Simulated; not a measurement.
## What SrTeSe4 (built on the sites of a database entry of SrSO4) distorts into

Aim: this structure of SrTeSe4 (built on the sites of a database entry of SrSO4) is to be tested for unstable modes, and one is followed downhill.

Method: DFT PBEsol, scalar-relativistic, plane waves, PAW.

This is a report of a sequence of runs, with most program output left out.

The structure was built from a prototype and need not be the compound's stable phase.

## (1) Set-up

It takes space group F-43m (No. 216, cubic). Conventional cell: a = 10.037 Å, b = 10.037 Å, c = 10.037 Å, α = 90.00°, β = 90.00°, γ = 90.00°. Nearest to Sr lie 12 Se at 4.12 Å. Te has 4 Se at 2.48 Å nearest. Nearest to Se lie 1 Te at 2.48 Å and 3 Sr at 4.12 Å. Farther neighbours and most contacts between anions are not listed.

## (2) The dispersion

The cell comes from relaxations at this level that are not shown. Stability and thermal properties need the whole zone. Linear response on a 2×2×2 q mesh gives force constants as far as a supercell of that size would.

File input.yaml:

```yaml
crystal:
  lattice:
    - [0.0, 5.0184205995, 5.0184205995]
    - [5.0184205995, 0.0, 5.0184205995]
    - [5.0184205995, 5.0184205995, 0.0]
  atoms:
    - { symbol: Sr, position: [0.5, 0.5, 0.5] }
    - { symbol: Te, position: [0.0, 0.0, 0.0] }
    - { symbol: Se, position: [0.8574277345, 0.8574277345, 0.8574277345] }
    - { symbol: Se, position: [0.4277167966, 0.8574277345, 0.8574277345] }
    - { symbol: Se, position: [0.8574277345, 0.4277167966, 0.8574277345] }
    - { symbol: Se, position: [0.8574277345, 0.8574277345, 0.4277167966] }
kpoints:
  mp_grid: { grid: [6, 6, 6] }
hamiltonian:
  xc: pbesol
scf:
  occupations: { method: methfessel_paxton, width: 0.2 }
output:
  eigenvalues: true
phonons:
  method: dfpt
  qmesh: [2, 2, 2]
  temperatures: { t_max: 1000, t_step: 50 }
  qpath:
    path:
      - [[0.0, 0.0, 0.0], [-0.5, -0.5, 0.0], [-0.375, -0.375, 0.25]]
      - [[-0.375, 0.0, 0.375], [0.0, 0.0, 0.0], [0.0, 0.0, 0.5], [-0.5, -0.25, 0.25], [-0.5, -0.5, 0.0]]
    npoints: 10
```

Launch:

```bash
$ dft run input.yaml --threads 8 --pin off --max-ram 14336MiB --backend cpu --events-out ev --progress --plain --runs-dir out
```

Elapsed: 2.1 min, on 8 threads of Intel Xeon Platinum 8488C (Sapphire Rapids), shared host; peak memory 3.9 GiB; 15 min of CPU time.

This step gave:

| Item | Value |
| --- | --- |
| volume per atom | 42.13 Å³ |
| gap on the k-mesh | 0 eV |
| sum-rule residual before enforcement | 6.02e-5 eV/Å² |
| lowest frequency on the path | -121.6 cm⁻¹ |
| point group | -43m |
| highest frequency on the path or at a solved wavevector | 232.4 cm⁻¹ |
| highest optical mode at the zone centre (no LO-TO term) | 218.5 cm⁻¹ |
| lowest optical zone-centre mode | -121.6 cm⁻¹ |
| lowest mode on the q mesh (acoustic modes at Γ apart) | -121.6 cm⁻¹ |

Frequencies (cm⁻¹) solved at each irreducible wavevector; negative means imaginary. Frequencies by wavevector, by row:

| q in reciprocal lattice units | star | mode 1 | mode 2 | mode 3 | mode 4 | mode 16 | mode 17 | mode 18 |
| --- | --- | --- | --- | --- | --- | --- | --- | --- |
| 0 0 0 | 1 | -121.6 | -121.6 | -121.6 | -79.2 | 218.5 | 218.5 | 218.5 |
| 0 0 -0.5 | 4 | -119.9 | -102.1 | -102.1 | -78.8 | 221.5 | 221.5 | 232 |
| 0 -0.5 -0.5 | 3 | -104.7 | -104.7 | -95.3 | -77.6 | 216.4 | 230.6 | 230.6 |

Interpolated from a 2×2×2 q mesh. The phonon branches at the labelled points (cm⁻¹):

| point | branch 1 | branch 2 | branch 3 | branch 4 | branch 15 | branch 16 | branch 17 | branch 18 |
| --- | --- | --- | --- | --- | --- | --- | --- | --- |
| Γ | -122 | -122 | -122 | -79 | 184 | 218 | 218 | 218 |
| halfway | -114 | -114 | -111 | -78 | 181 | 217 | 225 | 225 |
| X | -105 | -105 | -95 | -78 | 171 | 216 | 231 | 231 |
| halfway | -106 | -104 | -96 | -79 | 171 | 217 | 230 | 231 |
| U | -108 | -102 | -98 | -80 | 173 | 219 | 227 | 232 |
| jump to K | -108 | -102 | -98 | -80 | 173 | 219 | 227 | 232 |
| halfway | -118 | -114 | -108 | -83 | 182 | 219 | 222 | 227 |
| Γ | -122 | -122 | -122 | -79 | 184 | 218 | 218 | 218 |
| halfway | -121 | -113 | -113 | -81 | 183 | 220 | 220 | 225 |
| L | -120 | -102 | -102 | -79 | 180 | 222 | 222 | 232 |
| halfway | -114 | -102 | -101 | -80 | 176 | 220 | 224 | 232 |
| W | -106 | -104 | -97 | -80 | 172 | 219 | 229 | 230 |
| halfway | -106 | -104 | -96 | -80 | 171 | 218 | 230 | 231 |
| X | -105 | -105 | -95 | -78 | 171 | 216 | 231 | 231 |

Symmetry leaves 3 wavevectors to solve. The lowest mode among them, the acoustic zeros apart, lies at Γ and is imaginary, 121.6i cm⁻¹, so the energy falls along it.

## (3) The mode frozen in, largest atomic shift 0 Å

The mode followed lies at Γ with frequency 121.6i cm⁻¹ and is 3-fold degenerate, the softest among the wavevectors solved. At small amplitude the distorted cell has space group no. 146 by a symmetry search on the positions. The undistorted cell that holds it gives the zero of energy on the same k mesh.

input.yaml, the sections that differ from step 2:

```yaml
output:
  forces: true
  stress: true
  eigenvalues: true
# crystal, kpoints, hamiltonian, scf: as in step 2
# phonons: removed
```

Run time: 1.4 s. Hardware: 8 threads; peak memory 0.95 GiB.

This step gave:

- pressure: 5.92e-4 GPa
- energy from the undistorted cell: 0 meV/atom

The run ends at a pressure of 0.00 GPa.

## (4) The mode frozen in, largest atomic shift 0.6 Å

The atoms are moved along the unstable eigenvector, the largest shift by 0.6 Å, with the cell fixed.

input.yaml, the sections that differ from step 3:

```yaml
crystal:
  lattice:
    - [0.0, 5.0184205995, 5.0184205995]
    - [5.0184205995, 0.0, 5.0184205995]
    - [5.0184205995, 5.0184205995, 0.0]
  atoms:
    - { symbol: Sr, position: [0.5, 0.5, 0.5] }
    - { symbol: Te, position: [0.0, 0.0, 0.0] }
    - { symbol: Se, position: [0.8574277345, 0.9419690877, 0.7728863812] }
    - { symbol: Se, position: [0.4277167966, 0.8574277345, 0.8574277345] }
    - { symbol: Se, position: [0.8574277345, 0.4277167966, 0.9419690877] }
    - { symbol: Se, position: [0.8574277345, 0.7728863812, 0.4277167966] }
# kpoints, hamiltonian, scf, output: as in step 3
```

Elapsed: 3.4 s, on 8 threads; peak memory 1.1 GiB.

This step gave:

```yaml
pressure: -2.196 GPa
energy_from_the_undistorted_cell: -158.9 meV/atom
```

The energy, extrapolated to zero smearing, is -158.94 meV/atom against the undistorted cell.

The run ends at a pressure of -2.20 GPa, with forces up to 0.46 eV/Å.

## (5) Energy along the mode, all amplitudes (two of the runs are shown above)

An imaginary frequency means negative curvature, so the energy should fall and then rise again as anharmonic terms take over.

Numbers from this step:

```
depth at the lowest point sampled  : 158.9 meV/atom
largest atomic shift at that point : 0.6 Å
```

Energy from the parent against largest atomic shift:

| largest atomic shift (Å) | energy from the parent (meV/atom) |
| --- | --- |
| 0.000 | 0 |
| 0.040 | -1.79 |
| 0.080 | -6.86 |
| 0.140 | -19.3 |
| 0.220 | -41.8 |
| 0.320 | -74.8 |
| 0.450 | -118 |
| 0.600 | -159 |

Displacement at unit largest shift by atom:

| atom | x (Å) | y (Å) | z (Å) | size |
| --- | --- | --- | --- | --- |
| Sr1 | 0.000 | 0.000 | 0.000 | 0.000 |
| Te2 | 0.000 | 0.000 | 0.000 | 0.000 |
| Se3 | 0.000 | -0.707 | 0.707 | 1.000 |
| Se4 | 0.000 | 0.000 | 0.000 | 0.000 |
| Se5 | 0.707 | 0.707 | 0.000 | 1.000 |
| Se6 | -0.707 | 0.000 | -0.707 | 1.000 |

The lowest of the steps tried is the last one, at 0.6 Å, 159 meV/atom below the parent; the bottom of the well need not coincide with a step.

## (6) Relaxing from the distorted cell

Starting from the lowest point found, all atoms and the cell are let go, so that strain and other modes of the same symmetry can join in.

Changes to input.yaml since step 4:

```diff
@@ -22 +22,6 @@
   eigenvalues: true
+relax:
+  adjacent_minimum: "off"
+  f_tol: 0.002
+  max_steps: 120
+  cell: { stress_tol: 0.03 }
```

Wall time 73 s (8 threads); peak memory 1.2 GiB.

The steps of the relaxation:

| step | energy less that of the first step (eV) | largest force component (eV/Å) | pressure (GPa) | volume (Å³) |
| --- | --- | --- | --- | --- |
| 1 | 0.0000 | 0.3967 | -2.20 | 252.77 |
| 2 | -0.5482 | 0.3049 | -1.55 | 235.25 |
| 3 | -0.9895 | 0.2450 | 0.10 | 214.34 |
| 4 | -1.1830 | 0.2562 | -0.25 | 206.84 |
| 5 | -1.3048 | 0.3171 | 0.91 | 192.14 |
| 6 | -1.4320 | 0.1913 | -0.23 | 189.23 |
| 7 | -1.5360 | 0.2512 | 0.16 | 182.86 |
| 8 | -1.7092 | 0.4047 | 0.01 | 175.92 |
| 9 | -1.8611 | 0.2050 | 0.34 | 169.49 |
| 10 | -1.8492 | 0.1459 | -1.16 | 175.25 |
| 11 | -1.8714 | 0.1637 | 0.00 | 167.84 |
| 12 | -1.8807 | 0.0989 | 0.58 | 168.36 |
| 13 | -1.8828 | 0.1350 | -0.75 | 171.71 |
| 14 | -1.8974 | 0.0126 | 0.06 | 168.41 |
| 15 | -1.8974 | 0.0087 | 0.00 | 168.80 |
| 16 | -1.8975 | 0.0052 | 0.01 | 168.70 |
| 17 | -1.8975 | 0.0013 | 0.01 | 168.70 |
| 18* | -1.8939 | 0.0015 | -0.01 | 168.70 |

Relaxation steps marked * repeat the geometry before them on a plane-wave basis chosen anew for their cell, so energy and pressure can jump there. Relaxation step 10 was tried and not accepted.

The run keeps the 3 symmetry operations that it works with, so distortions that break them were not tested.

| cell as run | before | after | change |
| --- | --- | --- | --- |
| a (Å) | 7.097 | 6.559 | -7.6 % |
| b (Å) | 7.097 | 5.894 | -16.9 % |
| c (Å) | 7.097 | 5.894 | -16.9 % |
| β (°) | 60.00 | 63.30 | +5.5 % |
| γ (°) | 60.00 | 63.30 | +5.5 % |
| volume (Å³/atom) | 42.13 | 28.12 | -33.3 % |

The atoms that moved most (Å, as changes of fractional coordinates times the final cell):

| atom | dx | dy | dz | length |
| --- | --- | --- | --- | --- |
| Se3 | -0.628 | -0.677 | 0.667 | 1.139 |
| Se5 | 0.677 | 0.667 | 0.628 | 1.139 |
| Se6 | -0.667 | 0.628 | -0.677 | 1.139 |
| Sr1 | 0.278 | -0.278 | -0.278 | 0.482 |
| Te2 | 0.200 | -0.200 | -0.200 | 0.346 |
| Se4 | 0.139 | -0.139 | -0.139 | 0.242 |

The relaxed structure:

```xyz
6
Lattice="-0.4585 4.6264 4.6264 4.1679 0.0000 4.1679 4.1679 4.1679 0.0000" Properties=species:S:1:pos:R:3 pbc="T T T"
Sr    4.2171    4.1187    4.1187
Te    0.1996   -0.1996   -0.1996
Se    6.1262    6.5107    8.5596
Se    7.0907    5.4130    5.4130
Se    5.9929    8.5596    6.3775
Se    3.9441    6.3775    6.5107
```

Numbers from this step:

```yaml
pressure: -0.006911 GPa
volume_per_atom: 28.12 Å³
```

The distorted start has space group R3; the relaxation ends in R3.

## (7) The new phase in its own primitive cell

The relaxed structure is symmetrised, reduced to its primitive cell and relaxed tightly, as its phonons need.

File input.yaml:

```yaml
crystal:
  lattice:
    - [2.9471474972, 1.7015364009, 5.6067785446]
    - [-2.9471474972, 1.7015364009, 5.6067785446]
    - [0.0, -3.4030728017, 5.6067785446]
  atoms:
    - { symbol: Sr, position: [0.528670583, 0.528670583, 0.528670583] }
    - { symbol: Te, position: [0.0205557924, 0.0205557924, 0.0205557924] }
    - { symbol: Se, position: [0.5397913165, 0.0313715679, 0.5078240217] }
    - { symbol: Se, position: [0.8717867183, 0.8717867183, 0.8717867183] }
    - { symbol: Se, position: [0.0313715679, 0.5078240217, 0.5397913165] }
    - { symbol: Se, position: [0.5078240217, 0.5397913165, 0.0313715679] }
kpoints:
  mp_grid: { grid: [9, 9, 9] }
hamiltonian:
  xc: pbesol
scf:
  occupations: { method: methfessel_paxton, width: 0.2 }
output:
  forces: true
  stress: true
  eigenvalues: true
relax:
  adjacent_minimum: "off"
  f_tol: 0.001
  max_steps: 60
  cell: { stress_tol: 0.01 }
```

Run time: 70 s. Hardware: 8 threads; peak memory 1.4 GiB.

Step by step:

| step | energy less that of the first step (eV) | largest force component (eV/Å) | pressure (GPa) | volume (Å³) |
| --- | --- | --- | --- | --- |
| 1 | 0.0000 | 0.1046 | -0.03 | 168.70 |
| 2 | -0.0086 | 0.0710 | -0.08 | 168.37 |
| 3 | -0.0141 | 0.1094 | 0.30 | 166.87 |
| 4 | -0.0148 | 0.1613 | -0.20 | 167.90 |
| 5 | -0.0162 | 0.0184 | -0.01 | 167.75 |
| 6 | -0.0163 | 0.0025 | 0.01 | 167.68 |
| 7 | -0.0163 | 0.0004 | 0.00 | 167.71 |
| 8* | -0.0162 | 0.0005 | 0.00 | 167.71 |

Relaxation steps marked * repeat the geometry before them on a plane-wave basis chosen anew for their cell, so energy and pressure can jump there.

Forces are held to the 3 operations that the run works with; a distortion that breaks them can't arise in this run.

| cell as run | before | after | change |
| --- | --- | --- | --- |
| a (Å) | 6.559 | 6.549 | -0.1 % |
| b (Å) | 6.559 | 6.549 | -0.1 % |
| c (Å) | 6.559 | 6.549 | -0.1 % |
| α (°) | 53.40 | 53.35 | -0.1 % |
| β (°) | 53.40 | 53.35 | -0.1 % |
| γ (°) | 53.40 | 53.35 | -0.1 % |
| volume (Å³/atom) | 28.12 | 27.95 | -0.6 % |

The atoms that moved most (Å, as changes of fractional coordinates times the final cell):

| atom | dx | dy | dz | length |
| --- | --- | --- | --- | --- |
| Se3 | -0.046 | -0.082 | 0.002 | 0.094 |
| Se5 | -0.048 | 0.081 | 0.002 | 0.094 |
| Se6 | 0.094 | 0.001 | 0.002 | 0.094 |

Numbers from this step:

```yaml
pressure: -8.79e-5 GPa
volume_per_atom: 27.95 Å³
```

The largest force component left is 0.45 meV/Å and the pressure is 0.000 GPa, within the tolerances set. The cell now holds 27.95 Å³/atom.

## (8) Modes of the new phase, k-mesh 9×9×9

A relaxed structure may still be a saddle point, so its zone-centre modes are computed. No field response is asked, since the mesh shows no gap.

File input.yaml:

```yaml
crystal:
  lattice:
    - [2.9400715671, 1.6974511107, 5.6007622746]
    - [-2.9400715671, 1.6974511107, 5.6007622746]
    - [0.0, -3.3949022214, 5.6007622746]
  atoms:
    - { symbol: Sr, position: [0.5285875817, 0.5285875817, 0.5285875817] }
    - { symbol: Te, position: [0.0204175045, 0.0204175045, 0.0204175045] }
    - { symbol: Se, position: [0.5240843005, 0.0312250837, 0.5240888967] }
    - { symbol: Se, position: [0.8715966327, 0.8715966327, 0.8715966327] }
    - { symbol: Se, position: [0.0312250837, 0.5240888967, 0.5240843005] }
    - { symbol: Se, position: [0.5240888967, 0.5240843005, 0.0312250837] }
kpoints:
  mp_grid: { grid: [9, 9, 9] }
hamiltonian:
  xc: pbesol
scf:
  occupations: { method: methfessel_paxton, width: 0.2 }
output:
  eigenvalues: true
phonons:
  method: dfpt
```

The job ended after 5.6 min (8 threads; peak memory 9 GiB; 40 min of CPU time).

Numbers from this step:

```
sum-rule residual before enforcement                    : 9.44e-5 eV/Å²
point group                                             : 3m
highest optical mode at the zone centre (no LO-TO term) : 234.6 cm⁻¹
lowest optical zone-centre mode                         : -39.8 cm⁻¹
```

Patterns of degenerate modes are one choice out of their space. The modes at Γ (shares of kinetic energy by element, %) (negative means imaginary):

| mode | frequency (cm⁻¹) | symmetry | Sr % | Te % | Se % |
| --- | --- | --- | --- | --- | --- |
| 1 | -39.8 | E | 1 | 26 | 74 |
| 2 | -39.8 | E | 1 | 26 | 74 |
| 3 | 0.0 | acoustic | 16 | 24 | 59 |
| 4 | 0.0 | acoustic | 16 | 24 | 59 |
| 5 | 0.0 | acoustic | 16 | 24 | 59 |
| 6 | 54.5 | E | 52 | 12 | 36 |
| 7 | 54.5 | E | 52 | 12 | 36 |
| 8 | 68.5 | A2 | 0 | 0 | 100 |
| 9 | 72.1 | E | 27 | 7 | 66 |
| 10 | 72.1 | E | 27 | 7 | 66 |
| 11 | 83.9 | A1 | 34 | 37 | 29 |
| 12 | 110.2 | E | 1 | 15 | 85 |
| 13 | 110.2 | E | 1 | 15 | 85 |
| 14 | 114.7 | A1 | 43 | 6 | 51 |
| 15 | 117.3 | E | 3 | 17 | 80 |
| 16 | 117.3 | E | 3 | 17 | 80 |
| 17 | 143.9 | A1 | 6 | 0 | 93 |
| 18 | 234.6 | A1 | 0 | 32 | 68 |

Displacements in mode 2 (-39.8 cm⁻¹), the largest set to 1:
```
Sr1  0.02  0.13  0.00
Te2 -0.11 -0.60  0.00
Se3 -0.45 -0.08 -0.03
Se4 -0.04 -0.21  0.00
Se5  0.69  0.12 -0.07
Se6 -0.06  1.00  0.10
```

Displacements in mode 6 (54.5 cm⁻¹), the largest set to 1:
```
Sr1 -0.03  1.00  0.00
Te2  0.01 -0.40  0.00
Se3  0.02 -0.34  0.12
Se4 -0.02  0.57  0.00
Se5  0.00 -0.34  0.11
Se6  0.01 -0.36 -0.23
```

Before it was imposed, the acoustic sum rule was missed by 9.4e-5 eV/Å². Small misses are needed for a sound result but don't prove that mesh and cutoff are converged. The lowest optical mode is imaginary, 39.8i cm⁻¹, so the energy falls along it.

## (9) Results

```
unstable mode of the parent                                                      : q = (0, 0, 0), 122i cm⁻¹
depth at the lowest point sampled                                                : 159 meV/atom
largest atomic shift at that point                                               : 0.6 Å
space group reached (within 0.01 Å)                                              : R3m
energy gained over the parent (first relaxation, on the mesh of the frozen mode) : 474 meV/atom
volume per atom, phase reached                                                   : 28.0 Å³
lowest optical zone-centre mode, phase reached                                   : -39.8 cm⁻¹
highest optical mode at the zone centre (no LO-TO term), phase reached           : 235 cm⁻¹
```

What this shows: Along this mode the structure falls into R3m, 474 meV/atom below the parent. At the parent's cell the well is 158.9 meV/atom deep on the steps tried, with its lowest point at a shift of 0.6 Å. That is the last step tried, so the steps alone don't bracket the bottom of the well. Relaxing atoms and cell changes the gain by +315.16 meV/atom against the lowest step (energies at zero smearing). Most of the total comes from this relaxation. The new phase still has an imaginary mode at the zone centre of its cell, so it is a saddle point on the way to a lower structure. Of the 4 patterns followed to their end from this parent, this one ends 66.3 meV/atom above the lowest, I-4. Another end point lies within 1 meV/atom; how such a difference moves with mesh and cutoff was not tested. Each path keeps the symmetry of its pattern, so a lower phase may lie along a pattern not tried. With no gap, or one that is small against the smearing, the frequencies hang on the k mesh and the smearing, most of all near Kohn anomalies. The volume moved by more than a tenth on the k mesh of the start, so the energy gain is rough. A semilocal functional can close a gap that the real compound would have, so the metallic treatment may be an artefact of the level. Spin-orbit coupling is left out, which can matter for the heavy elements here. The starting cell was built on a prototype and not taken from a measurement, so the phase need not exist.

[Logs are printed without paths, hosts, clocks, repeated set-up lines and the standing remarks that a program may print on its own settings, such as how far it seeks lower states.]

[Hosts, paths, dates, database ids (printed as entryN), source tags and the programs' standing remarks are cut or masked in the printed files.]
